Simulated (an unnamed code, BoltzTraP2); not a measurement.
# Band extrema and thermoelectric coefficients of Na3SeF (invented, antiperovskite type)

How do electrons and holes move in Na3SeF (invented, antiperovskite type)? Find the band edges, their curvature and the transport coefficients against doping.

Calculated with the unnamed code; DFT LDA, scalar-relativistic, plane waves, PAW.

### 1. The structure

Symmetry: Pm-3m, No. 221, cubic system. The conventional cell has a = 6.000 Å, b = 6.000 Å, c = 6.000 Å, α = 90.00°, β = 90.00°, γ = 90.00°. Nearest to F lie 12 Na at 4.24 Å. Nearest to Se lie 6 Na at 3.00 Å. Nearest to Na lie 2 Se at 3.00 Å. Farther neighbours and most contacts between anions are not listed.

### 2. A first look on a coarse mesh

A coarse mesh with broad smearing shows cheaply whether there is a gap and how far the cell is from rest. The later settings follow from it.

input.yaml

```yaml
crystal:
  lattice:
    - [6.0, 0.0, 0.0]
    - [0.0, 6.0, 0.0]
    - [0.0, 0.0, 6.0]
  atoms:
    - { symbol: F, position: [0.0, 0.0, 0.0] }
    - { symbol: Se, position: [0.5, 0.5, 0.5] }
    - { symbol: Na, position: [0.5, 0.5, 0.0] }
    - { symbol: Na, position: [0.5, 0.0, 0.5] }
    - { symbol: Na, position: [0.0, 0.5, 0.5] }
kpoints:
  mp_grid: { grid: [4, 4, 4] }
hamiltonian:
  xc: lda
scf:
  occupations: { method: gaussian, width: 0.1 }
output:
  forces: true
  stress: true
  eigenvalues: true
```

Started as:

```
$ dft run input.yaml --threads 4 --pin off --max-ram 9216MiB --backend cpu --events-out ev --progress --plain --runs-dir out
```

Numbers of over 12 decimals in the logs are rounded to 6 here.

Log:

```text
Engine: dft, aarch64-unknown-linux-gnu
Pseudopotentials: kind: paw
Pseudopotential: F, paw, valence charge 7, recommended cutoff 420 eV (normal), F.paw
Pseudopotential: Se, paw, valence charge 16, recommended cutoff 420 eV (normal), Se.paw
Pseudopotential: Na, paw, valence charge 9, recommended cutoff 420 eV (normal), Na.paw
Functional definition: SPW92
  exchange = slater_x
  correlation = pw_c
Crystal: 5 atoms, lattice volume = 216.000 Å³
Basis set: ecut = 420 eV, 4169 PW (Γ)
Bands: 30, of which v1, the nominal top of the filled ones, is band 25 counted from 1 (24 counted from 0)
Symmetry: 48 space group operations
Space group: Pm-3m (ITA 221), of the structure as read, at distance tolerance 6.0e-5 Å
k-points: 10 of 64
Non-local potential: F, projectors of the file, l = 0: 2, l = 1: 2, l = 2: 1
Non-local potential: Se, projectors of the file, l = 0: 2, l = 1: 2, l = 2: 3, l = 3: 1
Non-local potential: Na, projectors of the file, l = 0: 3, l = 1: 2, l = 2: 1
PAW form: soft (Blöchl's): semilocal exchange-correlation on the pseudo side does not see the compensation charge
PAW frozen core: F, regenerated for the run's functional, and the local potential with it (the file was generated under x = pbe(κ = 0.804, μ = 0.219515), c = pbe(β = 0.066725))
PAW frozen core: Se, regenerated for the run's functional, and the local potential with it (the file was generated under x = pbe(κ = 0.804, μ = 0.219515), c = pbe(β = 0.066725))
PAW frozen core: Na, regenerated for the run's functional, and the local potential with it (the file was generated under x = pbe(κ = 0.804, μ = 0.219515), c = pbe(β = 0.066725))
PAW one-centre angular grid: F, 110 points (default); XC on 64 Gauss nodes
PAW one-centre angular grid: Se, 590 points (default); XC on 64 Gauss nodes
PAW one-centre angular grid: Na, 110 points (default); XC on 64 Gauss nodes
Initial density: superposition of atomic densities (neutral atoms: chi_scale 0, normalization atom), corrected by the library's trained network
Initial wavefunctions: pseudopotential atomic-orbital guess
Functional: x = slater, c = lda
SCF iter   1: F=—  HF=-10578.786990 eV  |F-HF|=—  |Δ(HF+E_count)|=         —  Δρ=6.17e-3  dr2=5.63e-2  ethr=1.77e-3  ⟨swp⟩=6.2  Hψ=1285  notcnv=0
preconditioner: auto → Resta (q_TF=auto, 2.138 Å⁻¹)  ε∞=3.2  [insulator: Δε(μ)=1.405 eV  Ē_g=6.320 eV  σ=0.100 eV  W_gap=1.00  n_scr=32 (ndim 8)  ℏωp=9.5 eV  f_vac=0.479  D(μ)=0.00/eV (n_scr^D=0)  ε∞_Penn≈3.2]
SCF iter   2: F=—  HF=-10578.770978 eV  |F-HF|=—  |Δ(HF+E_count)|=   1.60e-2  Δρ=2.96e-3  dr2=1.33e-2  ethr=1.13e-4  ⟨swp⟩=2.0  Hψ=586  notcnv=0  defer=4
SCF iter   3: F=—  HF=-10578.768564 eV  |F-HF|=—  |Δ(HF+E_count)|=   2.41e-3  Δρ=1.17e-3  dr2=2.86e-3  ethr=2.67e-5  ⟨swp⟩=2.0  Hψ=370  notcnv=0
automatic band count: iteration 3 solves 29 bands in place of 30: the levels show a gap, and the empty bands left out lie too high to hold charge; the band table lists the bands solved (type scf.n_extra_bands for more)
SCF iter   4: F=—  HF=-10578.768350 eV  |F-HF|=—  |Δ(HF+E_count)|=   2.15e-4  Δρ=5.11e-4  dr2=7.61e-4  ethr=5.72e-6  ⟨swp⟩=2.0  Hψ=320  notcnv=0
SCF iter   5: F=—  HF=-10578.768389 eV  |F-HF|=—  |Δ(HF+E_count)|=   3.93e-5  Δρ=1.34e-4  dr2=7.84e-5  ethr=1.52e-6  ⟨swp⟩=2.0  Hψ=360  notcnv=0
SCF iter   6: F=—  HF=-10578.768349 eV  |F-HF|=—  |Δ(HF+E_count)|=   3.95e-5  Δρ=3.95e-5  dr2=6.30e-6  ethr=1.57e-7  ⟨swp⟩=2.0  Hψ=510  notcnv=0
SCF iter   7: F=—  HF=-10578.768353 eV  |F-HF|=—  |Δ(HF+E_count)|=   3.19e-6  Δρ=8.47e-6  dr2=2.33e-7  ethr=1.26e-8  ⟨swp⟩=2.0  Hψ=510  notcnv=0
SCF iter   8: F=-10578.768353 eV  HF=-10578.768353 eV  |F-HF|=2.96e-8  |Δ(HF+E_count)|=   3.13e-7  Δρ=1.88e-6  dr2=1.53e-8  ethr=2.00e-10  ⟨swp⟩=5.2  Hψ=1038  notcnv=0
SCF 1 converged in 8 iterations: F = -10578.768353 eV  dr2 = 1.53e-8
  greatest PAW one-centre occupation: 1.000 electrons in one spin orbital (limit 2), on the Se atom at site 1 (counted from 0), in its partial waves of l = 2
SCF converged after 8 iterations
Free energy (F): -10578.768353 eV
Harris-Foulkes:  -10578.768353 eV  (|F-HF|=2.96e-8)
Internal energy: -10578.768353 eV  (E = F + TS)
E sigma→0 (E₀):  -10578.768353 eV
Fermi energy:    -0.437119 eV
--- Per-component energies (eV) ---
  E_band       = -1312.715246
  E_kinetic    = 680.988160
  E_local      = -9033.837507  (includes V_loc(G=0)·N_el)
  E_nonlocal   = -164.761913
  E_hartree    = 3761.808977
  E_xc         = -293.149542
  E_vxc        = -344.653461  (∫ρ·V_xc dr)
  E_paw        = -2747.851665  (= ΣΔE_a)
  E_vpaw       = 25.925188  (= ΣTr[D̂ρ^β])
  E_aug_tail   = 0.001443  (compensation charges beyond the density's cutoff)
  E_ewald      = -2784.719589
  E_core_change = 2.753284  (= ΣΔE_core)
  E_smearing   = -0.000000  (= −TS)
  E_closure    = -0.000000  (closes the sum)
  Σ components = -10578.768353   (vs F -10578.768353, Δ=0.00e0)
--- Forces (eV/Å), atoms counted from 1 ---
  atom   1  F     -0.00000000     0.00000000    -0.00000000
  atom   2  Se     0.00000000     0.00000000     0.00000000
  atom   3  Na     0.00000000     0.00000000    -0.00000000
  atom   4  Na    -0.00000000    -0.00000000     0.00000000
  atom   5  Na     0.00000000    -0.00000000    -0.00000000
  max |Σ_I F_I| component: 9.76e-29 eV/Å
--- Stress (GPa, compression-positive) ---
       -3.311517       0.000000       0.000000
        0.000000      -3.311517       0.000000
        0.000000       0.000000      -3.311517
  P = ⅓ Tr σ = -3.3115 GPa (-33.115 kbar)
--- Band table (eV; the first three rows and the last of 10) ---
  k-point 0: bands = [... 21 lower, -1.8759, -1.2049, -1.2049, -1.2049, 0.3146, 3.0884, 3.0884, 5.2355]
  k-point 1: bands = [... 21 lower, -1.8524, -1.2735, -1.2172, -1.2172, 0.7834, 2.9839, 3.3064, 4.7880]
  k-point 2: bands = [... 21 lower, -1.8275, -1.3204, -1.2308, -1.2308, 1.3933, 2.4681, 3.6747, 4.4707]
  k-point 9: bands = [... 21 lower, -2.1676, -1.2800, -1.2800, -1.2800, 2.9206, 2.9206, 2.9206, 4.2313]
```

Wall time 0.9 s (4 threads of Arm Neoverse V2, shared host); peak memory 0.47 GiB.

Reading the cycles: dr2 is the Hartree energy of the density residual (eV), the measure of convergence; HF is the Harris–Foulkes estimate of the energy, which meets the free energy F at convergence.

Numbers from this step:

- free energy: -10578.7684 eV
- pressure: -3.312 GPa
- energy per atom: -2115.7537 eV
- volume per atom: 43.20 Å³
- VBM k: 0, 0, 0
- CBM k: 0, 0, 0
- gap on the ground-state mesh: 1.519 eV
- direct gap on the ground-state mesh: 1.519 eV

The cell starts stretched (-3.3 GPa), and the mesh shows a gap of 1.52 eV.

### 3. Relaxing the structure

Gaps and masses hang on the geometry, which is therefore relaxed at this level first.

input.yaml, the sections that differ from step 2:

```yaml
kpoints:
  mp_grid: { grid: [6, 6, 6] }
scf:
  occupations: { method: gaussian, width: 0.02 }
relax:
  adjacent_minimum: "off"
  f_tol: 0.005
  max_steps: 80
  cell: { stress_tol: 0.05 }
# crystal, hamiltonian, output: as in step 2
```

Log:

```text
[...]
Crystal: 5 atoms, lattice volume = 216.000 Å³
Basis set: ecut = 420 eV, 4169 PW (Γ)
Bands: 30, of which v1, the nominal top of the filled ones, is band 25 counted from 1 (24 counted from 0)
Symmetry: 48 space group operations
[...]
k-points: 20 of 216
[...]
SCF iter   1: F=—  HF=-10578.787004 eV  |F-HF|=—  |Δ(HF+E_count)|=         —  Δρ=6.17e-3  dr2=5.63e-2  ethr=1.77e-3  ⟨swp⟩=6.8  Hψ=2399  notcnv=0
[...]
SCF iter   8: F=-10578.768704 eV  HF=-10578.768704 eV  |F-HF|=2.64e-8  |Δ(HF+E_count)|=   2.99e-7  Δρ=1.72e-6  dr2=1.33e-8  ethr=2.00e-10  ⟨swp⟩=8.4  Hψ=2231  notcnv=0
SCF 1 converged in 8 iterations: F = -10578.768704 eV  dr2 = 1.33e-8
[...]
relax step   1: F+E_penalty+E_count = -10578.76870437 eV  Δ(F+E_penalty+E_count) = +0.000e0 eV  max|allowed force component| = 5.008e-29 eV/Å  Δτ_max = 0.0000 Å  P = -3.312 GPa  Ω = 216.000 Å³  (8 SCF iters, dr2 threshold 1.00e-7 eV, accepted)
Crystal: 5 atoms, lattice volume = 192.077 Å³
Basis set: ecut = 420 eV, 3743 PW (Γ)
[...]
iter 1 solved again at ethr=1.50e-3 eV; its pass at ethr=3.10e-3 eV (dr2=7.50e-1 eV) is discarded
[...]
SCF iter   8: F=-10579.252214 eV  HF=-10579.252214 eV  |F-HF|=1.69e-7  |Δ(HF+E_count)|=   3.96e-7  Δρ=1.06e-5  dr2=3.05e-7  ethr=1.00e-9  ⟨swp⟩=6.2  Hψ=2635  notcnv=0
SCF 2 converged in 8 iterations: F = -10579.252214 eV  dr2 = 3.05e-7
relax step   2: F+E_penalty+E_count = -10579.25221423 eV  Δ(F+E_penalty+E_count) = -4.835e-1 eV  max|allowed force component| = 7.582e-29 eV/Å  Δτ_max = 0.0000 Å  P = -2.931 GPa  Ω = 192.077 Å³  energy of the carried Pulay correction = +1.352e-2 eV  (8 SCF iters, dr2 threshold 5.00e-7 eV, accepted)
Crystal: 5 atoms, lattice volume = 164.320 Å³
Basis set: ecut = 420 eV, 3191 PW (Γ)
[...]
SCF iter   8: F=-10579.695870 eV  HF=-10579.695870 eV  |F-HF|=3.02e-7  |Δ(HF+E_count)|=   5.25e-7  Δρ=1.17e-5  dr2=3.97e-7  ethr=1.00e-9  ⟨swp⟩=7.7  Hψ=2630  notcnv=0
SCF 3 converged in 8 iterations: F = -10579.695870 eV  dr2 = 3.97e-7
relax step   3: F+E_penalty+E_count = -10579.69586974 eV  Δ(F+E_penalty+E_count) = -4.437e-1 eV  max|allowed force component| = 9.394e-30 eV/Å  Δτ_max = 0.0000 Å  P = -1.799 GPa  Ω = 164.320 Å³  energy of the carried Pulay correction = +3.134e-2 eV  (8 SCF iters, dr2 threshold 5.00e-7 eV, accepted)
[...]
relax step   4: F+E_penalty+E_count = -10579.82166185 eV  Δ(F+E_penalty+E_count) = -1.258e-1 eV  max|allowed force component| = 1.421e-28 eV/Å  Δτ_max = 0.0000 Å  P = +0.803 GPa  Ω = 139.376 Å³  energy of the carried Pulay correction = +4.974e-2 eV  (9 SCF iters, dr2 threshold 5.00e-7 eV, accepted)
[...]
relax step   5: F+E_penalty+E_count = -10579.82932897 eV  Δ(F+E_penalty+E_count) = -7.667e-3 eV  max|allowed force component| = 1.741e-29 eV/Å  Δτ_max = 0.0000 Å  P = -0.156 GPa  Ω = 146.223 Å³  energy of the carried Pulay correction = +4.444e-2 eV  (7 SCF iters, dr2 threshold 5.00e-7 eV, accepted)
[...]
relax step   6: F+E_penalty+E_count = -10579.83079519 eV  Δ(F+E_penalty+E_count) = -1.466e-3 eV  max|allowed force component| = 7.639e-30 eV/Å  Δτ_max = 0.0000 Å  P = -0.013 GPa  Ω = 145.090 Å³  energy of the carried Pulay correction = +4.531e-2 eV  (6 SCF iters, dr2 threshold 6.10e-8 eV, accepted)
[...]
relax step   7: F+E_penalty+E_count = -10579.82099505 eV  Δ(F+E_penalty+E_count) = +9.800e-3 eV  max|allowed force component| = 1.061e-29 eV/Å  Δτ_max = 0.0000 Å  P = -0.134 GPa  Ω = 145.090 Å³  stress off target by 1.34e-1 GPa  SCF on the basis re-selected at this cell (its energy is not comparable with the rows above)  (7 SCF iters)
[...]
relax step   8: F+E_penalty+E_count = -10579.82223060 eV  Δ(F+E_penalty+E_count) = -1.236e-3 eV  max|allowed force component| = 6.558e-29 eV/Å  Δτ_max = 0.0000 Å  P = +0.011 GPa  Ω = 144.041 Å³  energy of the carried Pulay correction = +8.313e-4 eV  (6 SCF iters, dr2 threshold 4.47e-8 eV, accepted)
[...]
SCF iter   6: F=-10579.821442 eV  HF=-10579.821442 eV  |F-HF|=7.28e-12  |Δ(HF+E_count)|=  1.26e-10  Δρ=4.86e-8  dr2=4.83e-12  ethr=1.00e-12  ⟨swp⟩=4.0  Hψ=1761  notcnv=0
SCF 9 converged in 6 iterations: F = -10579.821442 eV  dr2 = 4.83e-12
relax step   9: F+E_penalty+E_count = -10579.82144244 eV  Δ(F+E_penalty+E_count) = +7.882e-4 eV  max|allowed force component| = 9.234e-29 eV/Å  Δτ_max = 0.0000 Å  P = +0.003 GPa  Ω = 144.041 Å³  stress off target by 3.06e-3 GPa  SCF on the basis re-selected at this cell (its energy is not comparable with the rows above)  (6 SCF iters)
[...]
SCF converged after 6 iterations
Free energy (F): -10579.821442 eV
[...]
Internal energy: -10579.821442 eV  (E = F + TS)
E sigma→0 (E₀):  -10579.821442 eV
Fermi energy:    1.114489 eV
[...]
--- Stress (GPa, compression-positive) ---
        0.003060      -0.000000      -0.000000
       -0.000000       0.003060      -0.000000
       -0.000000      -0.000000       0.003060
  P = ⅓ Tr σ = 0.0031 GPa (0.031 kbar)
--- Band table (eV; the first three rows and the last of 20) ---
  k-point 0: bands = [... 21 lower, -0.5458, -0.0519, -0.0519, -0.0519, 2.2807, 5.7082, 5.7082, 8.4823, ... 1 higher]
  k-point 1: bands = [... 21 lower, -0.5113, -0.1958, -0.0809, -0.0809, 2.6230, 5.7331, 5.8619, 7.6854, ... 1 higher]
  k-point 2: bands = [... 21 lower, -0.4190, -0.3467, -0.1612, -0.1612, 3.3600, 5.3659, 6.3169, 7.0956, ... 1 higher]
  k-point 19: bands = [... 21 lower, -0.9016, -0.3468, -0.3468, -0.3468, 5.0155, 5.0155, 5.0155, 7.5410, ... 1 higher]
--- Relaxed structure (7 steps of the walk, 7 accepted, 2 SCFs on fresh bases) ---
  F+E_penalty+E_count = -10579.82144244 eV   max|allowed force component| = 9.234e-29 eV/Å   (the final SCF, on the basis selected at the relaxed cell)
  cell:  # Å, volume = 144.0408 Å³
    - [5.241978, 0, 0]
    - [0, 5.241978, 0]
    - [0, 0, 5.241978]
  atoms:
    - { symbol: F, position: [0, 0, 0] }
    - { symbol: Se, position: [0.500000, 0.500000, 0.500000] }
    - { symbol: Na, position: [0.500000, 0.500000, 0] }
    - { symbol: Na, position: [0.500000, 0, 0.500000] }
    - { symbol: Na, position: [0, 0.500000, 0.500000] }
```

The job ended after 13 s (4 threads; peak memory 0.54 GiB; 48 s of CPU time).

Relaxation path:

```tsv
step	energy less that of the first step (eV)	largest force component (eV/Å)	pressure (GPa)	volume (Å³)
1	0.0000	0.0000	-3.31	216.00
2	-0.4835	0.0000	-2.93	192.08
3	-0.9272	0.0000	-1.80	164.32
4	-1.0530	0.0000	0.80	139.38
5	-1.0606	0.0000	-0.16	146.22
6	-1.0621	0.0000	-0.01	145.09
7*	-1.0523	0.0000	-0.13	145.09
8	-1.0535	0.0000	0.01	144.04
9*	-1.0527	0.0000	0.00	144.04
```

Relaxation steps marked * repeat the geometry before them on a plane-wave basis chosen anew for their cell, so energy and pressure can jump there.

Forces are held to the 48 operations that the run works with; a distortion that breaks them can't arise in this run.

```tsv
cell as run	before	after	change
a (Å)	6.000	5.242	-12.6 %
b (Å)	6.000	5.242	-12.6 %
c (Å)	6.000	5.242	-12.6 %
volume (Å³/atom)	43.20	28.81	-33.3 %
```

The relaxed structure:

```
F Se Na
1.0
     5.24198    0.00000    0.00000
     0.00000    5.24198    0.00000
     0.00000    0.00000    5.24198
F Se Na
1 1 3
Direct
  0.00000 0.00000 0.00000
  0.50000 0.50000 0.50000
  0.50000 0.50000 0.00000
  0.50000 0.00000 0.50000
  0.00000 0.50000 0.50000
```

Numbers from this step:

```yaml
free_energy: -10579.8214 eV
pressure: 0.003060 GPa
energy_per_atom: -2115.9643 eV
volume_per_atom: 28.81 Å³
gap_on_the_ground_state_mesh: 2.333 eV
direct_gap_on_the_ground_state_mesh: 2.333 eV
```

The relaxation ends with a pressure of 0.00 GPa.

### 4. Relaxation

This relaxation starts from the cell in which the run before ended, with a plane-wave basis chosen for that cell.

Edit input.yaml of step 3 so:

```diff
@@ -2,5 +2,5 @@
   lattice:
-    - [6.0, 0.0, 0.0]
-    - [0.0, 6.0, 0.0]
-    - [0.0, 0.0, 6.0]
+    - [5.2419783621, 0.0, 0.0]
+    - [0.0, 5.2419783621, 0.0]
+    - [0.0, 0.0, 5.2419783621]
   atoms:
@@ -21,2 +21,6 @@
   eigenvalues: true
+  write_density: true
+  write_potential: true
+  elf: true
+  volumetric_format: npy
 relax:
```

Log:

```text
[...]
Crystal: 5 atoms, lattice volume = 144.041 Å³
Basis set: ecut = 420 eV, 2801 PW (Γ)
Bands: 30, of which v1, the nominal top of the filled ones, is band 25 counted from 1 (24 counted from 0)
Symmetry: 48 space group operations
[...]
k-points: 20 of 216
[...]
--- Relaxed structure (1 steps of the walk, 1 accepted, 1 SCFs on fresh bases) ---
[...]
cell:  # Å, volume = 144.0408 Å³
    - [5.2419783621, 0.0, 0.0]
    - [0.0, 5.2419783621, 0.0]
    - [0.0, 0.0, 5.2419783621]
  atoms:
    - { symbol: F, position: [0.0, 0.0, 0.0] }
    - { symbol: Se, position: [0.5, 0.5, 0.5] }
    - { symbol: Na, position: [0.5, 0.5, 0.0] }
    - { symbol: Na, position: [0.5, 0.0, 0.5] }
    - { symbol: Na, position: [0.0, 0.5, 0.5] }
[key lines of the parts left out:]
SCF converged after 5 iterations
Free energy (F): -10579.821442 eV
Fermi energy:    1.114489 eV
P = ⅓ Tr σ = 0.0031 GPa (0.031 kbar)
```

Wall time 2.4 s (4 threads); peak memory 0.45 GiB.

Little changed from the start: no atom moved by 0.005 Å and no cell edge by 0.1 %.

Numbers from this step:

| Item | Value |
| --- | --- |
| pressure | 0.003061 GPa |

[end of part 1 of 3]

[Launcher and loader lines and one remark on files are left out of these logs.]

[Logs are printed without paths, hosts, clocks, repeated set-up lines and the standing remarks that a program may print on its own settings, such as how far it seeks lower states.]

[Hosts, paths, dates, database ids (printed as entryN), source tags and the programs' standing remarks are cut or masked in the printed files.]
